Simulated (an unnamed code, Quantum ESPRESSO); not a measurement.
# Pt chain with one bond drawn out by 1.0 Å: ballistic transmission, part 3 of 4

How well does the junction conduct in the ballistic limit? It is: Pt chain with one bond drawn out by 1.0 Å.

Quantum ESPRESSO 7.5; plane-wave DFT, PBE, GBRV ultrasoft pseudopotentials; cross-check by the unnamed code with PAW datasets.

So far. Step 3 (The open system): The run is unpolarised; a magnetic state was not tried, may lie lower and would change T. Step 3 (The open system): At no point does T exceed the number of channels.

## (4) Transmission with pwcond.x, with nz1 = 11

Level of this step: transmission by pwcond, lead and junction from one cell; plane-wave DFT, PBE, GBRV ultrasoft pseudopotentials (Quantum ESPRESSO).

How much does a setting matter? One run is repeated with a change.

cond.w.in reads:

```
&inputcond
  outdir = './out'
  prefixt = 'scf'
  tran_file = 'cond.w.dat'
  bdl = 0.6400000000
  bds = 4.6133333333
  ikind = 1
  ewind = 4.0
  epsproj = 1e-05
  nz1 = 11
  energy0 = 2.0
  denergy = -0.1
/
1
  0.00000000 0.00000000 1.00000000
41
```

On the command line:

```console
> OMP_NUM_THREADS=1 mpirun -n 4 pwcond.x -in cond.w.in > cond.w.out
```

The log of the run:

```text
[banner, memory and clock lines left out]
Program PWCOND v.7.5 starts
[citation notice left out]

[...]
./out/scf.save/

[...]
negative rho (up, down):  2.525E+00 0.000E+00
     Reading collected, re-writing distributed wavefunctions

===== INPUT FILE containing all the regions =====

     GEOMETRY:

     lattice parameter (alat)  =      14.1729  a.u.
     the volume                =   13133.9460 (a.u.)^3
     the cross section         =     200.8724 (a.u.)^2
     l of the unit cell        =       4.6133 (alat)
     number of atoms/cell      =           14
     number of atomic types    =            1

     crystal axes: (cart. coord. in units of alat)
               a(1) = (  1.0000  0.0000  0.0000 )
               a(2) = (  0.0000  1.0000  0.0000 )
               a(3) = (  0.0000  0.0000  4.6133 )

   Cartesian axes

     site n.     atom                  positions (alat units)
          1        Pt     tau(  1)=(  0.5000  0.5000  4.6133  )
          2        Pt     tau(  2)=(  0.5000  0.5000  0.3200  )
          3        Pt     tau(  3)=(  0.5000  0.5000  0.6400  )
          4        Pt     tau(  4)=(  0.5000  0.5000  0.9600  )
          5        Pt     tau(  5)=(  0.5000  0.5000  1.2800  )
          6        Pt     tau(  6)=(  0.5000  0.5000  1.6000  )
          7        Pt     tau(  7)=(  0.5000  0.5000  1.9200  )
          8        Pt     tau(  8)=(  0.5000  0.5000  2.3733  )
          9        Pt     tau(  9)=(  0.5000  0.5000  2.6933  )
         10        Pt     tau( 10)=(  0.5000  0.5000  3.0133  )
         11        Pt     tau( 11)=(  0.5000  0.5000  3.3333  )
         12        Pt     tau( 12)=(  0.5000  0.5000  3.6533  )
         13        Pt     tau( 13)=(  0.5000  0.5000  3.9733  )
         14        Pt     tau( 14)=(  0.5000  0.5000  4.2933  )

     nr1s                      =           54
     nr2s                      =           54
     nr3s                      =          243
     nr1sx                     =           54
     nr2sx                     =           54
     nr3sx                     =          243
     nr1                       =           60
     nr2                       =           60
     nr3                       =          288
     nr1x                      =           60
     nr2x                      =           60
     nr3x                      =          288

 _______________________________
  Radii of nonlocal spheres:

     type       ibeta     ang. mom.          radius (alat units)
       Pt         1         0                    0.1753
       Pt         2         0                    0.1753
       Pt         3         1                    0.1753
       Pt         4         1                    0.1753
       Pt         5         2                    0.1753
       Pt         6         2                    0.1753
----- General information -----

--- T calc. with identical leads (ikind=1) ---

     nrx                       =           54
     nry                       =           54
     nz1                       =           11

     energy0               =         2.0E+00
     denergy               =        -1.0E-01
     nenergy               =         41
     ecut2d                =         3.4E+01
     ewind                 =         4.0E+00
     epsproj               =         1.0E-05

     number of k_|| points=    1
                       cryst. coord.
        k(    1) = (   0.0000000   0.0000000), wk =   1.0000000
----- Information about left/right lead -----

     nocros                   =           18
     noins                    =           18
     norb                     =           54
     norbf                    =          234
     nrz                      =           34

      iorb      type   ibeta   ang. mom.   m       position (alat)
        1        1       1        0        1   taunew(   1)=(  0.5000  0.5000  0.0000)
        2        1       2        0        1   taunew(   2)=(  0.5000  0.5000  0.0000)
[...]
54        1       6        2        5   taunew(  54)=(  0.5000  0.5000  0.6400)
    k slab    z(k)  z(k+1)     crossing(iorb=1,norb)
    1   0.0000 0.0188 0.0188   111111111111111111000000000000000000000000000000000000
    2   0.0188 0.0376 0.0188   111111111111111111000000000000000000000000000000000000
[...]
34   0.6212 0.6400 0.0188   000000000000000000000000000000000000111111111111111111
----- Information about scattering region -----

     noins                    =          198
     norb                     =          234
     norbf                    =          234
     nrz                      =          209

      iorb      type   ibeta   ang. mom.   m       position (alat)
        1        1       1        0        1   taunew(   1)=(  0.5000  0.5000 -0.0000)
        2        1       2        0        1   taunew(   2)=(  0.5000  0.5000 -0.0000)
[...]
234        1       6        2        5   taunew( 234)=(  0.5000  0.5000  3.9733)
 ngper, shell number =          545          70
 ngper, n2d =          545         157
---  E-Ef =    2.0000000  k =    0.0000000   0.0000000
---  ie =          1  ik =          1
 Nchannels of the left tip =            1
 Right moving states:
   k1(2pi/a)   k2(2pi/a)   E-Ef (eV)
  -0.2475351   0.0000378   2.0000000
 Left moving states:
   k1(2pi/a)   k2(2pi/a)   E-Ef (eV)
   0.2475351   0.0000378   2.0000000

 to transmit
 Band j to band i transmissions and reflections:
    j         i     |T_ij|^2    |R_ij|^2

    1 -->     1     0.85654     0.14346
   Total T_j, R_j =    0.85654  0.14346

E-Ef(ev), T(x2 spins) =    2.0000000   1.7130850
---  E-Ef =    1.9000000  k =    0.0000000   0.0000000
---  ie =          2  ik =          1
 Nchannels of the left tip =            1
 Right moving states:
   k1(2pi/a)   k2(2pi/a)   E-Ef (eV)
  -0.2540340   0.0000383   1.9000000
 Left moving states:
   k1(2pi/a)   k2(2pi/a)   E-Ef (eV)
   0.2540340   0.0000383   1.9000000

 to transmit
 Band j to band i transmissions and reflections:
    j         i     |T_ij|^2    |R_ij|^2

    1 -->     1     0.84950     0.15050
   Total T_j, R_j =    0.84950  0.15050

E-Ef(ev), T(x2 spins) =    1.9000000   1.6990058
---  E-Ef =    1.8000000  k =    0.0000000   0.0000000
---  ie =          3  ik =          1
 Nchannels of the left tip =            1
 Right moving states:
   k1(2pi/a)   k2(2pi/a)   E-Ef (eV)
  -0.2605914   0.0000389   1.8000000
 Left moving states:
   k1(2pi/a)   k2(2pi/a)   E-Ef (eV)
   0.2605914   0.0000389   1.8000000

 to transmit
 Band j to band i transmissions and reflections:
    j         i     |T_ij|^2    |R_ij|^2

    1 -->     1     0.84261     0.15739
   Total T_j, R_j =    0.84261  0.15739

E-Ef(ev), T(x2 spins) =    1.8000000   1.6852183
[... further energies and points left out ...]
---  E-Ef =   -1.8000000  k =    0.0000000   0.0000000
---  ie =         39  ik =          1
 Nchannels of the left tip =            3
 Right moving states:
   k1(2pi/a)   k2(2pi/a)   E-Ef (eV)
  -0.4282124   0.0000193  -1.8000000
  -0.4592162   0.0000065  -1.8000000
  -0.4592162   0.0000065  -1.8000000
 Left moving states:
   k1(2pi/a)   k2(2pi/a)   E-Ef (eV)
   0.4282124   0.0000193  -1.8000000
   0.4592162   0.0000065  -1.8000000
   0.4592162   0.0000065  -1.8000000

 to transmit
 Band j to band i transmissions and reflections:
    j         i     |T_ij|^2    |R_ij|^2

    1 -->     1     0.30083     0.69917
    1 -->     2     0.00000     0.00000
    1 -->     3     0.00000     0.00000
   Total T_j, R_j =    0.30083  0.69917

    2 -->     1     0.00000     0.00000
    2 -->     2     0.04674     0.22077
    2 -->     3     0.00000     0.73249
   Total T_j, R_j =    0.04674  0.95326

    3 -->     1     0.00000     0.00000
    3 -->     2     0.00000     0.73249
    3 -->     3     0.04674     0.22077
   Total T_j, R_j =    0.04674  0.95326

E-Ef(ev), T(x2 spins) =   -1.8000000   0.7886306
---  E-Ef =   -1.9000000  k =    0.0000000   0.0000000
---  ie =         40  ik =          1
 Nchannels of the left tip =            3
 Right moving states:
   k1(2pi/a)   k2(2pi/a)   E-Ef (eV)
  -0.4360758   0.0000202  -1.9000000
  -0.4743276   0.0000064  -1.9000000
  -0.4743276   0.0000064  -1.9000000
 Left moving states:
   k1(2pi/a)   k2(2pi/a)   E-Ef (eV)
   0.4360758   0.0000202  -1.9000000
   0.4743276   0.0000064  -1.9000000
   0.4743276   0.0000064  -1.9000000

 to transmit
 Band j to band i transmissions and reflections:
    j         i     |T_ij|^2    |R_ij|^2

    1 -->     1     0.28513     0.71487
    1 -->     2     0.00000     0.00000
    1 -->     3     0.00000     0.00000
   Total T_j, R_j =    0.28513  0.71487

    2 -->     1     0.00000     0.00000
    2 -->     2     0.04003     0.07684
    2 -->     3     0.00000     0.88313
   Total T_j, R_j =    0.04003  0.95997

    3 -->     1     0.00000     0.00000
    3 -->     2     0.00000     0.88313
    3 -->     3     0.04003     0.07684
   Total T_j, R_j =    0.04003  0.95997

E-Ef(ev), T(x2 spins) =   -1.9000000   0.7303901
---  E-Ef =   -2.0000000  k =    0.0000000   0.0000000
---  ie =         41  ik =          1
 Nchannels of the left tip =            3
 Right moving states:
   k1(2pi/a)   k2(2pi/a)   E-Ef (eV)
  -0.4438500   0.0000211  -2.0000000
  -0.4897365   0.0000063  -2.0000000
  -0.4897365   0.0000063  -2.0000000
 Left moving states:
   k1(2pi/a)   k2(2pi/a)   E-Ef (eV)
   0.4438500   0.0000211  -2.0000000
   0.4897365   0.0000063  -2.0000000
   0.4897365   0.0000063  -2.0000000

 to transmit
 Band j to band i transmissions and reflections:
    j         i     |T_ij|^2    |R_ij|^2

    1 -->     1     0.27138     0.72862
    1 -->     2     0.00000     0.00000
    1 -->     3     0.00000     0.00000
   Total T_j, R_j =    0.27138  0.72862

    2 -->     1     0.00000     0.00000
    2 -->     2     0.03391     0.00907
    2 -->     3     0.00000     0.95702
   Total T_j, R_j =    0.03391  0.96609

    3 -->     1     0.00000     0.00000
    3 -->     2     0.00000     0.95702
    3 -->     3     0.03391     0.00907
   Total T_j, R_j =    0.03391  0.96609

E-Ef(ev), T(x2 spins) =   -2.0000000   0.6783776
   T_tot     2.00000      0.17131E+01
   T_tot     1.90000      0.16990E+01
   T_tot     1.80000      0.16852E+01
   T_tot     1.70000      0.16717E+01
   T_tot     1.60000      0.16585E+01
   T_tot     1.50000      0.16457E+01
   T_tot     1.40000      0.16332E+01
   T_tot     1.30000      0.16212E+01
   T_tot     1.20000      0.16099E+01
   T_tot     1.10000      0.15993E+01
   T_tot     1.00000      0.15897E+01
   T_tot     0.90000      0.15815E+01
   T_tot     0.80000      0.15749E+01
   T_tot     0.70000      0.16878E+01
   T_tot     0.60000      0.19219E+01
   T_tot     0.50000      0.21032E+01
   T_tot     0.40000      0.22425E+01
   T_tot     0.30000      0.24344E+01
   T_tot     0.20000      0.27318E+01
   T_tot     0.10000      0.30455E+01
   T_tot    -0.00000      0.34224E+01
   T_tot    -0.10000      0.33918E+01
   T_tot    -0.20000      0.29963E+01
   T_tot    -0.30000      0.25929E+01
   T_tot    -0.40000      0.22420E+01
   T_tot    -0.50000      0.19793E+01
   T_tot    -0.60000      0.17617E+01
   T_tot    -0.70000      0.16556E+01
   T_tot    -0.80000      0.15878E+01
   T_tot    -0.90000      0.15321E+01
   T_tot    -1.00000      0.15153E+01
   T_tot    -1.10000      0.15079E+01
   T_tot    -1.20000      0.14490E+01
   T_tot    -1.30000      0.12772E+01
   T_tot    -1.40000      0.11248E+01
   T_tot    -1.50000      0.10589E+01
   T_tot    -1.60000      0.10107E+01
   T_tot    -1.70000      0.85902E+00
   T_tot    -1.80000      0.78863E+00
   T_tot    -1.90000      0.73039E+00
   T_tot    -2.00000      0.67838E+00

[...]
```

Beside the run it was changed from:

```
                                  quantity  this run  unchanged run  difference
 transmission at the Fermi level, one spin     1.711          1.713     -0.0015
lead channels at the Fermi level, one spin         4              4           0
```

Over all energies T moves by up to 0.0027, at -0.3 eV.

The physical values in this table move by up to 0.09 %.

(Continued in part 4 of 4.)

[Logs are printed without paths, hosts, clocks, repeated set-up lines and the standing remarks that a program may print on its own settings, such as how far it seeks lower states.]

[Hosts, paths, dates, database ids (printed as entryN), source tags and the programs' standing remarks are cut or masked in the printed files.]

[Maps of the electrostatic potential energy from the unnamed code leave out the sawtooth potential of an applied field or a dipole correction, so their vacuum need not be flat; planar profiles and work functions include it.]
